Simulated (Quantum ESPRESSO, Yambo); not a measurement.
# Quasiparticle gap of Te2W (2H monolayer) in Yambo, part 2 of 3

How does a plane-wave GW calculation on Te2W (2H monolayer) run from the first input to the gap?

Quantum ESPRESSO 7.5 and Yambo 5.3.0; PBE and many-body steps on it, plane waves. Known limits of the many-body steps: not at the basis limit.

So far. Step 2 (Ground state): The gap is direct, at (0.333, 0.333, 0.000). Step 3 (Bands along the symmetry lines): The gap is 0.736 eV, as in the run before at this level.

## 4. Empty states on the mesh, 6×6×1 mesh, 184 bands

Level of this step: DFT, PBE with spin-orbit coupling, plane waves, norm-conserving pseudopotentials (Quantum ESPRESSO).

The sums over transitions need many empty states on a uniform mesh; this step solves for them.

File pw.in:

```
&control
  calculation = 'nscf'
  prefix = 'x'
  outdir = 'o'
  pseudo_dir = 'pseudo'
/
&system
  ibrav = 0
  nat = 3
  ntyp = 2
  ecutwfc = 88.0
  nbnd = 184
  force_symmorphic = .true.
  noncolin = .true.
  lspinorb = .true.
/
&electrons
  conv_thr = 1e-9
  electron_maxstep = 80
  diago_full_acc = .true.
  diago_thr_init = 5e-6
/
ATOMIC_SPECIES
  W 183.84 W.upf
  Te 127.6 Te.upf
CELL_PARAMETERS angstrom
  3.5631812421 -0.0000000000 0.0000000000
  -1.7815906210 3.0858054739 0.0000000000
  0.0000000000 0.0000000000 17.0000000000
ATOMIC_POSITIONS crystal
  W 0.3333333333 0.6666666667 0.5000000000
  Te 0.6666666667 0.3333333333 0.6068176499
  Te 0.6666666667 0.3333333333 0.3931823501
K_POINTS automatic
  6 6 1 0 0 0
```

Launch:

```console
$ OMP_NUM_THREADS=1 mpirun -n 4 pw.x -nk 4 -in pw.in > pw.out
```

The log of the run:

```text
[banner, memory and clock lines left out]
Program PWSCF v.7.5 starts

     Atomic positions and unit cell read from directory:
     o/x.save/

     Message from routine setup:
     using ibrav=0 with symmetry is DISCOURAGED, use correct ibrav instead

     G-vector sticks info

     bravais-lattice index     =            0
     lattice parameter (alat)  =       6.7334  a.u.
     unit-cell volume          =    1261.3975 (a.u.)^3
     number of atoms/cell      =            3
     number of atomic types    =            2
     number of electrons       =        62.00
     number of Kohn-Sham states=          184
     kinetic-energy cutoff     =      88.0000  Ry
     charge density cutoff     =     352.0000  Ry
     Exchange-correlation= PBE
                           (   1   4   3   4   0   0   0)
     Non magnetic calculation with spin-orbit

     celldm(1)=   6.733437  celldm(2)=   0.000000  celldm(3)=   0.000000
     celldm(4)=   0.000000  celldm(5)=   0.000000  celldm(6)=   0.000000

     crystal axes: (cart. coord. in units of alat)
               a(1) = (   1.000000  -0.000000   0.000000 )
               a(2) = (  -0.500000   0.866025   0.000000 )
               a(3) = (   0.000000   0.000000   4.771017 )

     reciprocal axes: (cart. coord. in units 2 pi/alat)
               b(1) = (  1.000000  0.577350 -0.000000 )
               b(2) = (  0.000000  1.154701 -0.000000 )
               b(3) = ( -0.000000 -0.000000  0.209599 )
     Pseudo is Norm-conserving + core correction, Zval = 14.0
     Generated using ONCVPSP code by D. R. Hamann
     Using radial grid of 1396 points, 14 beta functions with:
     Pseudo is Norm-conserving + core correction, Zval = 24.0
     Generated using ONCVPSP code by D. R. Hamann
     Using radial grid of 1324 points, 10 beta functions with:
     W                14.00   183.84000     W ( 1.00)
     Te               24.00   127.60000     Te( 1.00)

     12 Sym. Ops. (no inversion) found

   Cartesian axes

     site n.     atom                  positions (alat units)
         1        W      tau(   1) = (  -0.0000000   0.5773503   2.3855087  )
         2        Te     tau(   2) = (   0.5000000   0.2886751   2.8951376  )
         3        Te     tau(   3) = (   0.5000000   0.2886751   1.8758799  )

     number of k points=     7
                       cart. coord. in units 2pi/alat
        k(    1) = (   0.0000000   0.0000000   0.0000000), wk =   0.0277778
        k(    2) = (   0.0000000   0.1924501   0.0000000), wk =   0.1666667
        k(    3) = (   0.0000000   0.3849002   0.0000000), wk =   0.1666667
        k(    4) = (   0.0000000  -0.5773503   0.0000000), wk =   0.0833333
        k(    5) = (   0.1666667   0.2886751   0.0000000), wk =   0.1666667
        k(    6) = (   0.1666667   0.4811252   0.0000000), wk =   0.3333333
        k(    7) = (   0.3333333   0.5773503   0.0000000), wk =   0.0555556

     Dense  grid:   140513 G-vectors     FFT dimensions: (  45,  45, 192)

     The potential is recalculated from file :
     o/x.save/charge-density

     Starting wfcs are   72 randomized atomic wfcs +  112 random wfcs

     Band Structure Calculation

     End of band structure calculation

          k = 0.0000 0.0000 0.0000 ( 17489 PWs)   bands (ev):

  -156.2156-156.2156-156.2156-156.2156-113.0328-113.0328-113.0328-113.0328
  -103.3454-103.3454-103.3453-103.3453-103.3053-103.3053-103.3053-103.3053
   -70.8583 -70.8583 -42.2678 -42.2678 -34.5342 -34.5342 -34.5275 -34.5275
   -34.4816 -34.4816 -34.4813 -34.4813 -33.0843 -33.0843 -33.0754 -33.0754
   -33.0707 -33.0707 -33.0331 -33.0331 -33.0166 -33.0166 -33.0149 -33.0149
[...]
[... 11 further rows ...]
[...]
k = 0.0000 0.1925 0.0000 ( 17517 PWs)   bands (ev):

  -156.2156-156.2156-156.2156-156.2156-113.0328-113.0328-113.0328-113.0328
  -103.3454-103.3454-103.3454-103.3454-103.3053-103.3053-103.3053-103.3053
[...]
[... 11 further rows ...]
[...]
k = 0.0000 0.3849 0.0000 ( 17580 PWs)   bands (ev):

  -156.2156-156.2156-156.2156-156.2156-113.0328-113.0328-113.0328-113.0328
  -103.3455-103.3455-103.3455-103.3455-103.3053-103.3053-103.3053-103.3053
[...]
[... 11 further rows ...]
    27.3518  27.3518  27.8311  27.8311  27.8890  27.8890  28.1898  28.1898
    28.3848  28.3848  29.0027  29.0027  29.3543  29.3543  29.7027  29.7029

          k = 0.0000-0.5774 0.0000 ( 17584 PWs)   bands (ev):

     [... further k-points ...]

     highest occupied, lowest unoccupied level (ev):     3.1924    3.9288

     XML data file, pseudopotentials, collected wavefunctions
```

The job ended after 3.5 min (4 MPI ranks of Arm Neoverse V1, shared host; peak memory 2.6 GiB; 14 min of CPU time).

This step gave:

* gap: 0.7365 eV
* k of the valence top: 0.3333, 0.3333, 0
* k of the conduction bottom: 0.3333, 0.3333, 0
* least direct gap: 0.7365 eV
* k points computed: 7
* lowest point of the top converged band, above the valence top: 23.92 eV

On this mesh the gap is 0.736 eV.

## 5. Conversion and set-up

This step: Yambo 5.3.0; conversion and set-up on PBE with spin-orbit coupling, plane waves, norm-conserving pseudopotentials.

The states are converted to the many-body program's format and the q mesh is built.

Launch:

```console
$ (cd o/x.save; p2y > p2y.log; mv SAVE ../..); yambo > setup.log
```

The log of the run:

```text
 Yambo, version 5.3.0

 [02] CORE Variables Setup
 =========================

  [02.01] Unit cells
  ==================

  Cell kind             :  HCP
  Atoms in the cell     :  W  Te
  number of W  atoms    :  1
  number of Te atoms    :  2

  List of atomic masses
  Mass of W     :  183.8400
  Mass of Te    :  127.6000

  List of atomic coordinates    : [cc]
  W1       : -0.27368E-09   3.8876       16.063      order 1
  Te1       :   3.36672   1.94378  19.49423  order 2
  Te2       :   3.36672   1.94378  12.63112  order 3

  Alat factors          :   6.73344   5.83133  32.12534 [a.u.]
  Direct lattice volume :   1261.40    [a.u.]
  Direct lattice vectors:  A[ 1 ]  A[ 2 ]  A[ 3 ]
   A[ 1 ]:  1.000000 -0.000000  0.000000  [iru]
   6.733437 -0.000000  0.000000  [cc]
   A[ 2 ]: -0.500000  1.000000  0.000000  [iru]
  -3.366718  5.831327  0.000000  [cc]
   A[ 3 ]:  0.000000  0.000000  1.000000  [iru]
    0.00000   0.00000  32.12534  [cc]

  Recip. lattice volume :  0.196647 [a.u.]
  Recip. lattice vectors:  B[ 1 ]  B[ 2 ]  B[ 3 ]
   B[ 1 ]:  1.000000  0.500000  0.000000  [iku]
   0.933132  0.538744 -0.000000  [cc]
   B[ 2 ]:  0.000000  1.000000  0.000000  [iku]
   0.000000  1.077488 -0.000000  [cc]
   B[ 3 ]:  0.000000  0.000000  1.000000  [iku]
  -0.000000 -0.000000  0.195583  [cc]

  [02.02] Symmetries
  ==================

  Inversion symmetry    : yes
  Spatial inversion     : no
  Inversion index       :  13
  K-space Time-reversal : yes
  Magnetic symmetries   : no
  Time-reversal derived K-space symmetries:  13  24
  Group table correct   : yes
  Symmetries units      :  [cc]

   [S  1]:   1.0000       0.0000       0.0000     -0.94273E-16   1.0000       0.0000       0.0000       0.0000       1.0000
   [S  2]:  -1.0000       0.0000       0.0000      0.32407E-10   1.0000       0.0000       0.0000       0.0000      -1.0000
   [S  3]: -0.500000  0.866025  0.000000 -0.866025 -0.500000  0.000000  0.000000  0.000000  1.000000
[...]
[S  9]: -0.500000 -0.866025  0.000000  0.866025 -0.500000  0.000000  0.000000  0.000000 -1.000000
   [S 10]: -0.500000  0.866025  0.000000 -0.866025 -0.500000  0.000000  0.000000  0.000000 -1.000000
     [... 12 further rows ...]
   [S*23]: -0.500000 -0.866025 -0.000000 -0.866025  0.500000 -0.000000 -0.000000 -0.000000 -1.000000
   [S*24]: -0.500000  0.866025 -0.000000  0.866025  0.500000 -0.000000 -0.000000 -0.000000 -1.000000

  [02.03] Reciprocal space
  ========================

  nG shells         :   6380
  nG charge         :  140513
  nG WFs            :  21087
  nC WFs            :  17622
  G-vecs. in first 80 shells:  [ Number ]
     1    3    5    7    9   11   17   29   41
    43   55   67   69   81   83   95  107  109
   115  127  139  151  153  165  177  189  201
[...]
777   789   801   803   815   827   851   863
  ...
  Shell energy in first 80 shells:  [ mHa ]
[...]
K [2]          [rlu]:  0.000000  0.166667  0.000000
         WF components:  17517
  K [3]          [rlu]:  0.000000  0.333333  0.000000
         WF components:  17580
  K [4]          [rlu]:  0.000000 -0.500000  0.000000
         WF components:  17584
  K [5]          [rlu]:  0.166667  0.166667  0.000000
         WF components:  17576
  K [6]          [rlu]:  0.166667  0.333333  0.000000
         WF components:  17615
  K [7]          [rlu]:  0.333333  0.333333  0.000000
         WF components:  17622

  [02.05] Energies & Occupations
  ==============================

  [X] === General ===
  [X] Electronic Temperature                        :  0.000000  0.000000 [eV K]
  [X] Bosonic    Temperature                        :  0.000000  0.000000 [eV K]
  [X] Finite Temperature mode                       : no
  [X] El. density                                   :  0.33169E+24 [cm-3]
  [X] Fermi Level                                   :  3.192392 [eV]

  [X] === Gaps and Widths ===
  [X] Conduction Band Min                           :  0.736454 [eV]
  [X] Valence Band Max                              :  0.000000 [eV]
  [X] Filled Bands                                  :   62
  [X] Empty Bands                                   :   63  184
  [X] Direct Gap                                    :  0.736454 [eV]
  [X] Direct Gap localized at k                     :   7
  [X] Indirect Gap                                  :  0.736454 [eV]
  [X] Indirect Gap between kpts                     :   7   7
  [X] Last valence band width                       :  1.018386 [eV]
  [X] 1st conduction band width                     :  1.641566 [eV]

  E @ K [1]:  [eV]
  -159.4080 -159.4080 -159.4080 -159.4080 -116.2252 -116.2252 -116.2252 -116.2252
[...]
[... 4 further rows ...]
[...]
occ @ K [1]
[...]
[... 4 further rows ...]
[...]
E @ K [2]:  [eV]
[...]
occ @ K [2]
[...]
E @ K [3]:  [eV]
[...]
occ @ K [3]
[...]
E @ K [4]:  [eV]
[...]
occ @ K [4]
[...]
E @ K [5]:  [eV]
[...]
occ @ K [5]
[...]
E @ K [6]:  [eV]
[...]
occ @ K [6]
[...]
E @ K [7]:  [eV]
[...]
[... 4 further rows ...]
[...]
occ @ K [7]
[...]
[... 4 further rows ...]
   0.000000  0.000000  0.000000  0.000000  0.000000  0.000000  0.000000  0.000000
   0.000000  0.000000  0.000000  0.000000  0.000000  0.000000  0.000000  0.000000

 [03] Transferred momenta grid and indexing
 ==========================================

 IBZ Q-points                                      :   7
 BZ  Q-points                                      :   36

 K/Q-points units:
 rlu = crystal or reduced units; cc = cartesian coordinates; iku = interal k-units

 Q [1]          [rlu]:  0.000000  0.000000  0.000000
 Q [2]          [rlu]: -0.18143E-16  0.16667       0.0000
 Q [3]          [rlu]: -0.36286E-16  0.33333       0.0000
 Q [4]          [rlu]:  0.54429E-16 -0.50000       0.0000
 Q [5]          [rlu]:  0.166667  0.166667  0.000000
 Q [6]          [rlu]:  0.166667  0.333333  0.000000
 Q [7]          [rlu]:  0.333333  0.333333  0.000000

  [03.01] X indexes
  =================

   [03.01.01] Sigma indexes
   ========================

 [06] Game Over & Game summary
```

[end of part 2 of 3]

[Paths, hosts, dates, memory and timing lines, banners, echoed tables and standing remarks are left out of the program output.]

[Logs are printed without paths, hosts, clocks, repeated set-up lines and the standing remarks that a program may print on its own settings, such as how far it seeks lower states.]

[Runs of the session that timed out or met a known fault of the program may be left out.]

[Hosts, paths, dates, database ids (printed as entryN), source tags and the programs' standing remarks are cut or masked in the printed files.]
